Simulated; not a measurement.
## V2COS MXene monolayer: dipole of the cell against applied field, fitted and tested on a withheld row

System: V2COS MXene monolayer, 1 S, 2 V, 1 C and 1 O in the cell. Cell as run: a = 2.868, b = 2.868, c = 22.905 Å, angles 90.0, 90.0, 120.0°, 5 atoms. From the study “V2COS MXene monolayer in a perpendicular field”.

Method: plane-wave DFT, RPBE+U-D3(BJ), built-in PAW; response to a field along the normal, atoms held. There is no gap over 0.03 eV, with or without the field.

Results; the value marked ? is withheld:

```
applied field (V/Å)  dipole of the cell (e·Å)
               -0.2                   -0.1136
               -0.1                   -0.0881
                  0                   -0.0625
                0.1                   -0.0370
                0.2                         ?
               0.35                    0.0271
```

What dipole of the cell should the row at applied field = 0.2 V/Å hold? Fit a suitable law to the other rows.

**Law.** In a weak field the induced dipole is proportional to the field, so the points should lie on a straight line whose intercept is the permanent dipole. In symbols, p = c0 + c1 F, with dipole of the cell in e·Å.

**Fit.** Least squares on 5 rows: the means are 0.03 for F and -0.05482 for the value; the sums about the means are Sxx = 0.178 and Sxy = 0.045538. So c1 = Sxy/Sxx = 0.255831 and c0 = -0.05482 − c1 × 0.03 = -0.062495.

| applied field (V/Å) | computed | fit | computed − fit |
| --- | --- | --- | --- |
| -0.2 | -0.1136 | -0.11366 | 0.00006 |
| -0.1 | -0.0881 | -0.08808 | -0.00002 |
| 0 | -0.0625 | -0.06250 | 0.00000 |
| 0.1 | -0.0370 | -0.03691 | -0.00009 |
| 0.35 | 0.0271 | 0.02705 | 0.00005 |

The slope, 0.256 e Å²/V, is the response of the cell; times 14.40 eV Å it is a polarisability volume α of 3.68 Å³. Over the cell's area of 7.125 Å², 4πα/A = 6.5 Å, which in a slab model is d (1 − 1/ε).

**Prediction.** At applied field = 0.2 V/Å the law predicts -0.01133 e·Å. The computed value is -0.0114 e·Å, within one unit of its last digit of the prediction. The row lies between fitted rows, so this is an interpolation. The miss is of the size of the rounding of the printed values.

Wall times in the study that this comes from, which may hold more runs than are used here (RPBE+U-D3(BJ), spin-polarised, V2CSO, 5 atoms, k-mesh 18×18×1, cutoff 420 eV), all on 4 threads of Arm Neoverse V1, shared host:

| run | runs | wall time |
| --- | --- | --- |
| SCF, bands and DOS | 2 | 2.5 to 2.8 min each |
| SCF and bands | 4 | 2.3 to 2.8 min each |

[Logs are printed without paths, hosts, clocks, repeated set-up lines and the standing remarks that a program may print on its own settings, such as how far it seeks lower states.]

[Hosts, paths, dates, database ids (printed as entryN), source tags and the programs' standing remarks are cut or masked in the printed files.]

[Maps of the electrostatic potential energy from the program leave out the sawtooth potential of an applied field or a dipole correction, so their vacuum need not be flat; planar profiles and work functions include it.]
